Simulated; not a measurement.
## What other settings do to the phonons of Nb2NF2 monolayer

Wanted: the effect of changed and faulty phonon settings on Nb2NF2 monolayer.

Calculated with an electronic-structure code; DFT PBE, scalar-relativistic, plane waves, PAW.

Report form: the programs' logs are mostly left out.

**1. Set-up**

The cell holds 5 atoms: 1 N, 2 Nb and 2 F. Its edges and angles: a = 3.274 Å, b = 3.274 Å, c = 33.200 Å, α = 90.0°, β = 90.0°, γ = 120.0°. Vacuum lies along c.

Coordinates:

```
N Nb F
1.0
     3.27357    0.00000    0.00000
    -1.63679    2.83499    0.00000
     0.00000    0.00000   33.20000
N Nb F
1 2 2
Cartesian
  0.0000 0.0000 10.0000
  0.0000 1.8900 11.0167
  1.6368 0.9450 8.9833
  1.6368 0.9450 12.3340
  0.0000 1.8900 7.6660
```

**2. Linear response at the zone centre**

The cell comes from relaxations at this level that are not shown. The zone centre comes first: it holds the modes that light can see, as far as symmetry allows. No field response is asked, since the mesh shows no gap.

The input, input.yaml:

```yaml
crystal:
  lattice:
    - [3.2735700569, 0.0, 0.0]
    - [-1.6367850284, 2.8349948303, 0.0]
    - [0.0, 0.0, 33.2]
  atoms:
    - { symbol: "N", position: [0.0, 0.0, 0.3012048193] }
    - { symbol: Nb, position: [0.3333333333, 0.6666666667, 0.3318289633] }
    - { symbol: Nb, position: [0.6666666667, 0.3333333333, 0.2705806753] }
    - { symbol: F, position: [0.6666666667, 0.3333333333, 0.3715046654] }
    - { symbol: F, position: [0.3333333333, 0.6666666667, 0.2309049732] }
  periodic: [true, true, false]
kpoints:
  mp_grid: { grid: [12, 12, 1] }
hamiltonian:
  xc: pbe
scf:
  occupations: { method: methfessel_paxton, width: 0.15 }
output:
  eigenvalues: true
phonons:
  method: dfpt
```

Started as:

```bash
> dft run input.yaml --threads 8 --pin off --max-ram 14336MiB --backend cpu --events-out ev --progress --plain --runs-dir out
```

Run time: 76 s. Hardware: 8 threads of Arm Neoverse V1, shared host; peak memory 1.7 GiB.

Numbers from this step:

```
gap on the k-mesh                                       : 0 eV
sum-rule residual before enforcement                    : 4.44e-5 eV/Å²
point group                                             : -3m
area per atom                                           : 1.856 Å²
highest optical mode at the zone centre (no LO-TO term) : 625.8 cm⁻¹
lowest optical zone-centre mode                         : 154.3 cm⁻¹
```

Patterns of degenerate modes are one choice out of their space. The modes at Γ (shares of kinetic energy by element, %):

```csv
mode,frequency (cm⁻¹),symmetry,N %,Nb %,F %
1,0.0,acoustic,6,78,16
2,0.0,acoustic,6,78,16
3,0.0,acoustic,6,78,16
4,154.3,Eg,0,63,37
5,154.3,Eg,0,63,37
6,209.6,Eu,0,16,84
7,209.6,Eu,0,16,84
8,240.9,Eg,0,37,63
9,240.9,Eg,0,37,63
10,271.7,A1g,0,48,52
11,324.0,A2u,76,14,9
12,391.5,A2u,18,8,75
13,418.4,A1g,0,52,48
14,625.8,Eu,94,6,0
15,625.8,Eu,94,6,0
```

Displacements in mode 5 (154.3 cm⁻¹), the largest set to 1:
```
N1   0.00  0.00  0.00
Nb2  0.59 -0.07  0.00
Nb3 -0.59  0.07  0.00
F4   1.00 -0.12  0.00
F5  -1.00  0.12  0.00
```

Displacements in mode 13 (418.4 cm⁻¹), the largest set to 1:
```
N1   0.00  0.00  0.00
Nb2  0.00  0.00  0.47
Nb3  0.00  0.00 -0.47
F4   0.00  0.00 -1.00
F5   0.00  0.00  1.00
```

Before it was imposed, the acoustic sum rule was missed by 4.4e-5 eV/Å². Small misses are needed for a sound result but don't prove that mesh and cutoff are converged. The lowest optical mode is real, 154 cm⁻¹.

**3. Response at finite wavevector**

Stability and thermal properties need the whole zone. Linear response on a 6×6×1 q mesh gives force constants as far as a supercell of that size would.

Edit input.yaml of step 2 so:

```diff
@@ -22 +22,10 @@
   method: dfpt
+  qmesh: [6, 6, 1]
+  temperatures: { t_max: 1000, t_step: 50 }
+  qpath:
+    path:
+      - [0.0, 0.0, 0.0]
+      - [0.5, 0.0, 0.0]
+      - [0.33333333, 0.33333333, 0.0]
+      - [0.0, 0.0, 0.0]
+    npoints: 10
```

Elapsed: 17 min, on 8 threads; peak memory 3.1 GiB; 2.3 h of CPU time.

Numbers from this step:

```yaml
sum_rule_residual_before_enforcement: 3.01e-5 eV/Å²
lowest_frequency_on_the_path: -163.4 cm⁻¹
highest_frequency_on_the_path_or_at_a_solved_wavevector: 642.6 cm⁻¹
lowest_mode_on_the_q_mesh_acoustic_modes_at_gamma_apart: -163.4 cm⁻¹
```

Frequencies (cm⁻¹) solved at each irreducible wavevector; negative means imaginary. Frequencies by wavevector, by row:

```csv
q in reciprocal lattice units,star,mode 1,mode 2,mode 3,mode 4,mode 13,mode 14,mode 15
0 0 0,1,0,0,0,154.3,418.4,625.8,625.8
0 0.1667 0,6,-89.2,-38.9,50.1,121.8,380.9,619.9,626.4
0 0.3333 0,6,-121.5,-26.4,126.3,154.8,417.6,631.5,637.2
0 -0.5 0,3,-163.4,-61.8,163.8,175.2,439.4,618.5,633.5
0.1667 0.1667 0,6,-127.4,-50.7,118,138.5,403.5,631,633.4
0.1667 0.3333 0,12,-144,-75.1,134.6,164.9,431.1,628,639.1
0.3333 0.3333 0,2,-122.5,-23.9,-23.9,193,436.8,640.5,640.5
```

Symmetry leaves 7 wavevectors to solve. The lowest mode among them, the acoustic zeros apart, lies at q = (0, -0.5, 0) and is imaginary, 163.4i cm⁻¹, so the energy falls along it.

**4. Test: three SCF iterations**

The change under test: three SCF iterations. The ground state may not be reached. Against the base run the input also has no q mesh.

Edit input.yaml of step 3 so:

```diff
@@ -18,2 +18,3 @@
   occupations: { method: methfessel_paxton, width: 0.15 }
+  max_iter: 3
 output:
@@ -22,10 +23 @@
   method: dfpt
-  qmesh: [6, 6, 1]
-  temperatures: { t_max: 1000, t_step: 50 }
-  qpath:
-    path:
-      - [0.0, 0.0, 0.0]
-      - [0.5, 0.0, 0.0]
-      - [0.33333333, 0.33333333, 0.0]
-      - [0.0, 0.0, 0.0]
-    npoints: 10
```

It took 3.1 s on 8 threads; peak memory 0.91 GiB.

The fault put into the input: too few SCF iterations.

**5. Test: response accuracy low**

The change under test: response accuracy low. The key sets when the response loops end. Against the base run the input also has a 2×2×1 q mesh.

Edit input.yaml of step 4 so:

```diff
@@ -18,3 +18,2 @@
   occupations: { method: methfessel_paxton, width: 0.15 }
-  max_iter: 3
 output:
@@ -23 +22,11 @@
   method: dfpt
+  qmesh: [2, 2, 1]
+  temperatures: { t_max: 1000, t_step: 50 }
+  qpath:
+    path:
+      - [0.0, 0.0, 0.0]
+      - [0.5, 0.0, 0.0]
+      - [0.33333333, 0.33333333, 0.0]
+      - [0.0, 0.0, 0.0]
+    npoints: 10
+  response_accuracy: low
```

It took 2.5 min on 8 threads; peak memory 1.7 GiB.

Numbers from this step:

```yaml
sum_rule_residual_before_enforcement: 9.16e-5 eV/Å²
highest_frequency_on_the_path_or_at_a_solved_wavevector: 633.5 cm⁻¹
```

Frequencies (cm⁻¹) solved at each irreducible wavevector; negative means imaginary. Frequencies by wavevector, by row:

```csv
q in reciprocal lattice units,star,mode 1,mode 2,mode 3,mode 4,mode 13,mode 14,mode 15
0 0 0,1,0,0,0,154.3,418.4,625.8,625.8
0 -0.5 0,3,-163.4,-61.8,163.8,175.2,439.4,618.5,633.5
```

Patterns of degenerate modes are one choice out of their space. Modes at Γ, with each element's share of the kinetic energy:

(Unchanged from step 2.)

With response accuracy low the modes at Γ move by less than 0.1 cm⁻¹.

**6. Test: Gaussian smearing 0.3 eV**

The change under test: Gaussian smearing 0.3 eV. Smearing changes how the states near the Fermi level or the gap screen a displacement. Against the base run the input also has a 2×2×1 q mesh.

Edit input.yaml of step 5 so:

```diff
@@ -17,3 +17,3 @@
 scf:
-  occupations: { method: methfessel_paxton, width: 0.15 }
+  occupations: { method: gaussian, width: 0.3 }
 output:
@@ -31,2 +31 @@
     npoints: 10
-  response_accuracy: low
```

Elapsed: 3.2 min, on 8 threads; peak memory 1.8 GiB.

Numbers from this step:

```yaml
sum_rule_residual_before_enforcement: 3.59e-5 eV/Å²
lowest_frequency_on_the_path: -167.0 cm⁻¹
highest_frequency_on_the_path_or_at_a_solved_wavevector: 633.9 cm⁻¹
highest_optical_mode_at_the_zone_centre_no_lo_to_term: 626.0 cm⁻¹
lowest_optical_zone_centre_mode: 149.3 cm⁻¹
lowest_mode_on_the_q_mesh_acoustic_modes_at_gamma_apart: -167.0 cm⁻¹
```

Frequencies (cm⁻¹) solved at each irreducible wavevector; negative means imaginary. Frequencies by wavevector, by row:

```csv
q in reciprocal lattice units,star,mode 1,mode 2,mode 3,mode 4,mode 13,mode 14,mode 15
0 0 0,1,0,0,0,149.3,398.2,626,626
0 -0.5 0,3,-167,-63,159.1,168.2,416.7,618.9,633.9
```

Patterns of degenerate modes are one choice out of their space. Modes at Γ, with each element's share of the kinetic energy:

```csv
mode,frequency (cm⁻¹),symmetry,N %,Nb %,F %
1,0.0,acoustic,6,78,16
2,0.0,acoustic,6,78,16
3,0.0,acoustic,6,78,16
4,149.3,Eg,0,66,34
5,149.3,Eg,0,66,34
6,210.5,Eu,0,16,84
7,210.5,Eu,0,16,84
8,238.8,Eg,0,34,66
9,238.8,Eg,0,34,66
10,245.8,A1g,0,61,39
11,326.6,A2u,79,14,7
12,388.2,A2u,15,8,77
13,398.2,A1g,0,39,61
14,626.0,Eu,94,6,0
15,626.0,Eu,94,6,0
```

With Gaussian smearing 0.3 eV the modes at Γ move by up to 25.8 cm⁻¹.

**7. Summary of results**

- highest optical mode at the zone centre (no LO-TO term), base: 626 cm⁻¹
- lowest optical zone-centre mode, base: 154 cm⁻¹
- highest optical mode at the zone centre (no LO-TO term), response accuracy low: 626 cm⁻¹
- lowest optical zone-centre mode, response accuracy low: 154 cm⁻¹
- highest optical mode at the zone centre (no LO-TO term), Gaussian smearing 0.3 eV: 626 cm⁻¹
- lowest optical zone-centre mode, Gaussian smearing 0.3 eV: 149 cm⁻¹

In words: Of the tests that ran, the largest move (25.8 cm⁻¹) comes with Gaussian smearing 0.3 eV. With three SCF iterations the run did not converge: too few SCF iterations. With response accuracy low the modes at Γ move by less than 0.1 cm⁻¹. With Gaussian smearing 0.3 eV the modes at Γ move by up to 25.8 cm⁻¹. The base run itself has imaginary modes: it ran to its end, but the structure is not a minimum. With no gap, or one that is small against the smearing, the frequencies hang on the k mesh and the smearing, most of all near Kohn anomalies. The phonon runs are without spin polarisation, although the cell has an odd electron count. In a sheet or slab the interpolated bending branch near Γ is rough, since the rotational sum rule isn't imposed. The starting cell was built on a prototype and not taken from a measurement. These are harmonic frequencies at zero temperature: anharmonic shifts, linewidths and thermal expansion are left out.

[Logs are printed without paths, hosts, clocks, repeated set-up lines and the standing remarks that a program may print on its own settings, such as how far it seeks lower states.]

[Hosts, paths, dates, database ids (printed as entryN), source tags and the programs' standing remarks are cut or masked in the printed files.]
